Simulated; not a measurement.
# A failed many-body run on MoSeS (2H monolayer (Janus))

Aim: the G0W0 gap of MoSeS (2H monolayer (Janus)). The first input has a fault.

Method: G0W0 on PBE, plane waves, PAW; PAW set soft_1.

## 1. The structure

The cell holds 3 atoms: 1 Mo, 1 S and 1 Se. Cell: a = 3.252 Å, b = 3.252 Å, c = 29.700 Å, α = 90.0°, β = 90.0°, γ = 120.0°. Vacuum lies along c.

The structure was relaxed with PBE. The runs that relaxed it are not among those shown. The Coulomb interaction is cut off across the vacuum.

## 2. First try

File input.yaml:

```yaml
crystal:
  lattice:
    - [3.2515925541, 0.0, 0.0]
    - [-1.625796277, 2.8159617546, 0.0]
    - [0.0, 0.0, 29.7]
  atoms:
    - { symbol: Mo, position: [0.3333333333, 0.6666666667, 0.5029576217] }
    - { symbol: S, position: [0.6666666667, 0.3333333333, 0.554386657] }
    - { symbol: Se, position: [0.6666666667, 0.3333333333, 0.445613343] }
  periodic: [true, true, false]
kpoints:
  mp_grid: { grid: [6, 6, 1] }
hamiltonian:
  xc: pbe
  pseudopotentials: { kind: paw, paw: { folder: soft_1 } }
scf:
  occupations: { method: fixed }
gw:
  n_empty_bands: 286
  ecut_chi: 2
  qp_bands: [v2, c2]
  qp_kpoints: band_edges
  screening: { model: contour_deformation }
```

Command:

```console
dft run input.yaml --threads 4 --pin off --max-ram 17510MiB --backend cpu --events-out ev --progress --plain --runs-dir out
```

Numbers of over 12 decimals in the logs are rounded to 6 here.

What it wrote:

```text
Engine: dft, aarch64-unknown-linux-gnu
Pseudopotentials: kind: paw
Pseudopotential: Mo, paw, valence charge 14, recommended cutoff 420 eV (normal), soft_1/Mo.paw
Pseudopotential: S, paw, valence charge 6, recommended cutoff 420 eV (normal), soft_1/S.paw
Pseudopotential: Se, paw, valence charge 16, recommended cutoff 420 eV (normal), soft_1/Se.paw
Functional definition: PBE
  parameter kappa = 0.804
  parameter beta = 0.066725
  exchange = pbe_x(kappa = kappa, mu = beta*pi^2/3)
  correlation = pbe_c(beta = beta)
Crystal: 3 atoms, lattice volume = 271.944 Å³
Basis set: ecut = 420 eV, 5427 PW (Γ)
Bands: 22, of which v1, the nominal top of the filled ones, is band 18 counted from 1 (17 counted from 0)
Symmetry: 6 space group operations
Space group: P3m1 (ITA 156), of the structure as read, at distance tolerance 6.5e-5 Å
k-points: 7 of 36 (time reversal used)
Non-local potential: Mo, projectors of the file, l = 0: 3, l = 1: 2, l = 2: 2, l = 3: 1
Non-local potential: S, projectors of the file, l = 0: 2, l = 1: 2, l = 2: 1
Non-local potential: Se, projectors of the file, l = 0: 2, l = 1: 2, l = 2: 3, l = 3: 1
PAW form: soft (Blöchl's): semilocal exchange-correlation on the pseudo side does not see the compensation charge
PAW one-centre angular grid: Mo, 590 points (default); XC on 64 Gauss nodes
PAW one-centre angular grid: S, 110 points (default); XC on 64 Gauss nodes
PAW one-centre angular grid: Se, 590 points (default); XC on 64 Gauss nodes
Initial density: superposition of atomic densities (neutral atoms: chi_scale 0, normalization atom)
Initial wavefunctions: pseudopotential atomic-orbital guess
Functional: x = pbe(κ = 0.804, μ = 0.219515), c = pbe(β = 0.066725)
SCF iter   1: F=—  HF=-11330.821038 eV  |F-HF|=—  |Δ(HF+E_count)|=         —  Δρ=3.67e-2  dr2=5.83e0  ethr=3.10e-3  ⟨swp⟩=7.6  Hψ=908  notcnv=0  defer=12
preconditioner: auto → Resta (q_TF=auto, 1.948 Å⁻¹)  ε∞=2.2  [insulator: Δε(μ)=1.687 eV  Ē_g=8.577 eV  n_scr=18 (ndim 8)  ℏωp=9.6 eV  f_vac=0.758  ε∞_Penn≈2.2  vacuum switching on, ρ_ref=5.3e-3 e/Å³]
SCF iter   2: F=—  HF=-11330.447089 eV  |F-HF|=—  |Δ(HF+E_count)|=   3.74e-1  Δρ=2.90e-2  dr2=7.18e0  ethr=3.10e-3  ⟨swp⟩=5.1  Hψ=502  notcnv=0  defer=11
SCF iter   3: F=—  HF=-11329.603273 eV  |F-HF|=—  |Δ(HF+E_count)|=   8.44e-1  Δρ=1.08e-2  dr2=3.24e-1  ethr=3.10e-3  ⟨swp⟩=5.6  Hψ=452  notcnv=0  defer=14
SCF iter   4: F=—  HF=-11329.541480 eV  |F-HF|=—  |Δ(HF+E_count)|=   6.18e-2  Δρ=2.93e-3  dr2=4.34e-2  ethr=8.99e-4  ⟨swp⟩=3.6  Hψ=330  notcnv=0  defer=14
SCF iter   5: F=—  HF=-11329.549167 eV  |F-HF|=—  |Δ(HF+E_count)|=   7.69e-3  Δρ=2.10e-3  dr2=1.31e-1  ethr=1.21e-4  ⟨swp⟩=4.7  Hψ=299  notcnv=0  defer=14  recentre
SCF iter   6: F=—  HF=-11329.538117 eV  |F-HF|=—  |Δ(HF+E_count)|=   1.11e-2  Δρ=5.02e-4  dr2=9.37e-4  ethr=1.21e-4  ⟨swp⟩=4.0  Hψ=233  notcnv=0  defer=14
SCF iter   7: F=—  HF=-11329.538348 eV  |F-HF|=—  |Δ(HF+E_count)|=   2.31e-4  Δρ=2.74e-4  dr2=3.60e-4  ethr=2.60e-6  ⟨swp⟩=3.4  Hψ=390  notcnv=0  defer=14
SCF iter   8: F=—  HF=-11329.538303 eV  |F-HF|=—  |Δ(HF+E_count)|=   4.49e-5  Δρ=1.08e-4  dr2=3.84e-5  ethr=1.00e-6  ⟨swp⟩=1.9  Hψ=199  notcnv=0  defer=13
SCF iter   9: F=—  HF=-11329.538306 eV  |F-HF|=—  |Δ(HF+E_count)|=   2.71e-6  Δρ=1.58e-5  dr2=1.44e-6  ethr=1.07e-7  ⟨swp⟩=3.9  Hψ=312  notcnv=0  defer=13
SCF iter  10: F=-11329.538306 eV  HF=-11329.538306 eV  |F-HF|=6.30e-8  |Δ(HF+E_count)|=   9.22e-8  Δρ=4.62e-6  dr2=7.55e-8  ethr=2.78e-10  ⟨swp⟩=11.7  Hψ=1142  notcnv=0
SCF 1 converged in 10 iterations: F = -11329.538306 eV  dr2 = 7.55e-8
[...]
NSCF: frozen V_eff on 7 k-points
[...]
E_local      = -79762.788178  (includes V_loc(G=0)·N_el)
  E_nonlocal   = -171.641264
  E_hartree    = 39474.610879
  E_xc         = -350.260204
  E_vxc        = -392.850565  (∫ρ·V_xc dr)
  E_paw        = -5950.147014  (= ΣΔE_a)
  E_vpaw       = -356.954948  (= ΣTr[D̂ρ^β])
  E_aug_tail   = -0.000329  (compensation charges beyond the density's cutoff)
  E_ewald      = 34792.680369
  E_smearing   = -0.000000  (= −TS)
  E_closure    = -0.000000  (closes the sum)
  Σ components = -11329.538306   (vs F -11329.538306, Δ=0.00e0)
--- Band table (eV; the first three rows and the last of 7) ---
  k-point 0: bands = [... 14 lower, -7.5294, -6.8458, -6.8458, -5.6426, -2.8445, -2.8445, -2.5207, -2.5207]
  k-point 1: bands = [... 14 lower, -7.8895, -7.2060, -6.7722, -5.8850, -3.5227, -3.0863, -3.0003, -2.2895]
  k-point 2: bands = [... 14 lower, -8.3176, -7.3118, -6.7588, -6.5299, -3.5672, -3.5267, -2.3955, -1.6629]
  k-point 6: bands = [... 14 lower, -9.0940, -8.5163, -7.7325, -5.6562, -4.0930, -2.8046, -2.3456, -1.0589]
--- G₀W₀: contour deformation, 7 samples at zero and on the imaginary axis and 2 off it, 36 q-points, 286 empty bands' worth ---
  eigenvalues of the whole cell's RPA ε∞ on this k-mesh (on a slab, of 1 + 4πα/V) = 1.1786, 4.4918, 4.4918; static W/v taken at q = 0 is 0.425101
  band pass: the eigensolver left bands unlocked in 1 slot; of largest residual, k=1: 1 band unlocked, the lowest band 308 (counted from 1), max residual 6.91e-5 eV over all its bands; `*` marks the rows of those k-points, and any row can be off: every row's sums read bands of every k-point
  bands read: the sum over 304 bands ends inside a degenerate multiplet in 1 slot, whose members it reads at an even weight; the widest, k=0: bands 304 to 305 (counted from 1) at 1/2 each
  gw.qp_kpoints: band_edges: 7 of 7 stored k-points solved, in 1 pass; an edge of the gap read off the rows below is read off those points alone
  `?` marks the rows in doubt; gw_qp.tsv's column doubts and the gw_qp event give each row's grounds
    ik  band        ε_KS         Σx   Σc(E_QP)       V_xc       Z   E_QP_lin       E_QP  E_QP is
     0    17     -6.8458   -20.0897     1.7298   -18.7534  0.8205    -6.4564    -6.4524  root
     0    18     -5.6426   -18.4721     1.5630   -17.5408  0.8174    -5.0205    -5.0109  root
     0    19     -2.8445   -13.7877    -2.5453   -18.4306  0.8177    -0.6086    -0.7469  root ?
     0    20     -2.8445   -13.7877    -2.5453   -18.4306  0.8177    -0.6086    -0.7469  root ?
     1    17     -6.7722   -17.8564     1.9021   -15.6129  0.8220    -7.1173    -7.1135  root *
     1    18     -5.8850   -18.9877     1.6686   -17.8497  0.8167    -5.3616    -5.3544  root *
     1    19     -3.5227   -13.2807    -2.4113   -17.5884  0.8196    -1.5506    -1.6263  root *
     1    20     -3.0863   -13.6794    -2.5688   -18.4681  0.8208    -0.7212    -0.8664  root * ?
     2    17     -6.7588   -19.2230     1.9257   -17.2740  0.8178    -6.7821    -6.7821  root
     2    18     -6.5299   -18.6098     1.8254   -17.2002  0.8101    -6.1192    -6.1141  root
     2    19     -3.5672   -14.1105    -2.6310   -18.7553  0.8153    -1.4349    -1.5534  root ?
     2    20     -3.5267   -15.3033    -2.5162   -19.9685  0.8176    -1.2388    -1.3777  root ?
     3    17     -6.4080   -18.4822     1.8604   -16.4445  0.8227    -6.5862    -6.5853  root
     3    18     -6.2572   -17.8440     1.6912   -16.4203  0.8189    -5.9916    -5.9897  root
     3    19     -3.5777   -16.5105    -2.6820   -21.6250  0.8168    -0.9244    -1.1452  root ?
     3    20     -3.1579   -15.5599    -2.8992   -20.8234  0.8064    -0.6479    -0.7936  root ?
     4    17     -6.7963   -18.5375     1.9465   -16.3475  0.8197    -7.0417    -7.0398  root
     4    18     -6.2373   -19.3088     1.8219   -17.8573  0.8146    -5.8707    -5.8669  root
     4    19     -3.9140   -13.5138    -2.3703   -17.7303  0.8222    -1.9506    -2.0678  root ?
     4    20     -3.3466   -14.8053    -2.6971   -19.6611  0.8147    -1.0284    -1.1878  root ?
     5    17     -7.3424   -18.8220     2.1649   -16.1294  0.8146    -7.8817    -7.8700  root
     5    18     -6.0502   -19.0053     1.6400   -18.0347  0.8160    -5.3920    -5.3808  root
     5    19     -3.6290   -15.3413    -2.4965   -19.9357  0.8156    -1.4104    -1.5311  root ?
     5    20     -3.1014   -15.5647    -2.8477   -20.8576  0.8107    -0.4967    -0.6561  root ?
     6    17     -7.7325   -19.6450     2.2783   -16.8247  0.8061    -8.2858    -8.2744  root
     6    18     -5.6562   -19.1025     1.4134   -18.7074  0.8187    -4.6601    -4.6379  root
     6    19     -4.0930   -16.0049    -2.2910   -20.3815  0.8206    -1.8759    -2.0074  root ?
     6    20     -2.8046   -12.9868    -2.6761   -17.9371  0.8215    -0.3706    -0.5304  root ?
[key lines of the parts left out:]
SCF converged after 10 iterations
Free energy (F): -11329.538306 eV
Fermi energy:    -5.642570 eV
```

Elapsed: 57 s, on 4 threads of Arm Neoverse V1, shared host; peak memory 2.3 GiB; 3.6 min of CPU time.

The column dr2 measures how far the density is from self-consistency, as an energy; F and HF (Harris–Foulkes) agree once it is small.

**What went wrong?**

The run ended normally, though the input holds a fault or crude settings.

The fault: screening cutoff of a few eV. Such a cutoff keeps only a few plane waves in the dielectric matrix, so local fields and the Coulomb hole are lost.

It printed a gap of 2.57 eV, which is an artefact of the settings.

## 3. A better input

G0W0 replaces the xc potential by the self-energy, built once from these orbitals. Only a window of levels is corrected, while the sums run over the empty bands that the input names. This step takes PAW set soft_1 files.

Edit input.yaml of step 2 so:

```diff
@@ -18,4 +18,4 @@
 gw:
-  n_empty_bands: 286
-  ecut_chi: 2
+  n_empty_bands: 245
+  ecut_chi: 54.0
   qp_bands: [v2, c2]
```

What it wrote:

```text
[...]
Crystal: 3 atoms, lattice volume = 271.944 Å³
Basis set: ecut = 420 eV, 5427 PW (Γ)
Bands: 22, of which v1, the nominal top of the filled ones, is band 18 counted from 1 (17 counted from 0)
[... 1 set-up line as in the run before ...]
[...]
k-points: 7 of 36 (time reversal used)
[...]
SCF iter   1: F=—  HF=-11330.821038 eV  |F-HF|=—  |Δ(HF+E_count)|=         —  Δρ=3.67e-2  dr2=5.83e0  ethr=3.10e-3  ⟨swp⟩=7.6  Hψ=908  notcnv=0  defer=12
[...]
SCF iter  10: F=-11329.538306 eV  HF=-11329.538306 eV  |F-HF|=6.30e-8  |Δ(HF+E_count)|=   9.22e-8  Δρ=4.62e-6  dr2=7.55e-8  ethr=2.78e-10  ⟨swp⟩=11.7  Hψ=1142  notcnv=0
SCF 1 converged in 10 iterations: F = -11329.538306 eV  dr2 = 7.55e-8
[...]
NSCF: frozen V_eff on 7 k-points
G₀W₀ screening: q 1/7
[... further progress lines ...]
SCF converged after 10 iterations
Free energy (F): -11329.538306 eV
[...]
0    17     -6.8458   -20.0897     1.4778   -18.7534  0.7135    -6.7049    -6.7043  root
     0    18     -5.6426   -18.4721     1.0129   -17.5408  0.7122    -5.5612    -5.5609  root
     0    19     -2.8445   -13.7877    -3.8121   -18.4306  0.7114    -1.9828    -2.0137  root
     0    20     -2.8445   -13.7877    -3.8121   -18.4306  0.7114    -1.9828    -2.0137  root
     1    17     -6.7722   -17.8564     2.0424   -15.6129  0.7217    -6.9746    -6.9732  root
     1    18     -5.8850   -18.9877     1.2329   -17.8497  0.7089    -5.7904    -5.7902  root
     1    19     -3.5227   -13.2807    -3.5687   -17.5884  0.7203    -2.7620    -2.7838  root
     1    20     -3.0863   -13.6794    -3.9519   -18.4681  0.7166    -2.2191    -2.2495  root
[...]
6    17     -7.7325   -19.6450     2.7217   -16.8247  0.6823    -7.8314    -7.8310  root
     6    18     -5.6562   -19.1025     0.5908   -18.7074  0.7128    -5.4614    -5.4606  root
     6    19     -4.0930   -16.0049    -3.4944   -20.3815  0.7086    -3.1817    -3.2108  root
     6    20     -2.8046   -12.9868    -4.1372   -17.9371  0.7146    -1.9613    -1.9915  root
[key lines of the parts left out:]
Fermi energy:    -5.642570 eV
```

Wall time 70 s (4 threads); peak memory 2 GiB.

This step gave:

```
bands summed                                 : 263
plane waves in the screening matrix          : 209
q-points in the mesh                         : 36
G0W0 gap on the mesh                         : 2.250 eV
k of the valence top                         : 0.3333, 0.3333, 0
k of the conduction bottom                   : 0.3333, 0.3333, 0
starting gap on the mesh                     : 1.550 eV
Z at the valence top                         : 0.7128
Z at the conduction bottom                   : 0.7086
least direct G0W0 gap on the computed points : 2.250 eV
```

The gap on the mesh goes from 1.55 eV to 2.25 eV, a correction of +0.70 eV. Between the two edge states, bare exchange in place of the xc potential would open the gap by 4.77 eV, and correlation takes back 4.09 eV.

## 4. Outcome

| Item | Value |
| --- | --- |
| first try | converged after 57 s |
| better run | G0W0 gap on the mesh 2.25 eV (6×6×1 mesh, 245 empty bands, screening to 54 eV, PAW set soft_1 files) |

**Reading.** The second run differs in: empty bands and screening cutoff (eV). Bands and cutoff are finite, so the gap is not at the basis limit. The miss can reach some tenths of an eV and take either sign; the mesh is an error of its own. The mesh in the plane is coarse for a sheet; gap and any exciton binding can still move on denser ones. The many-body steps are scalar-relativistic: spin-orbit coupling is not in them.

[Paths, hosts, dates, memory and timing lines, banners, echoed tables and standing remarks are left out of the program output.]

[Logs are printed without paths, hosts, clocks, repeated set-up lines and the standing remarks that a program may print on its own settings, such as how far it seeks lower states.]

[Runs of the session that timed out or met a known fault of the program may be left out.]

[Cells called generated may have been cut or substituted from an entry of the Crystallography Open Database or the Materials Project.]

[Hosts, paths, dates, database ids (printed as entryN), source tags and the programs' standing remarks are cut or masked in the printed files.]
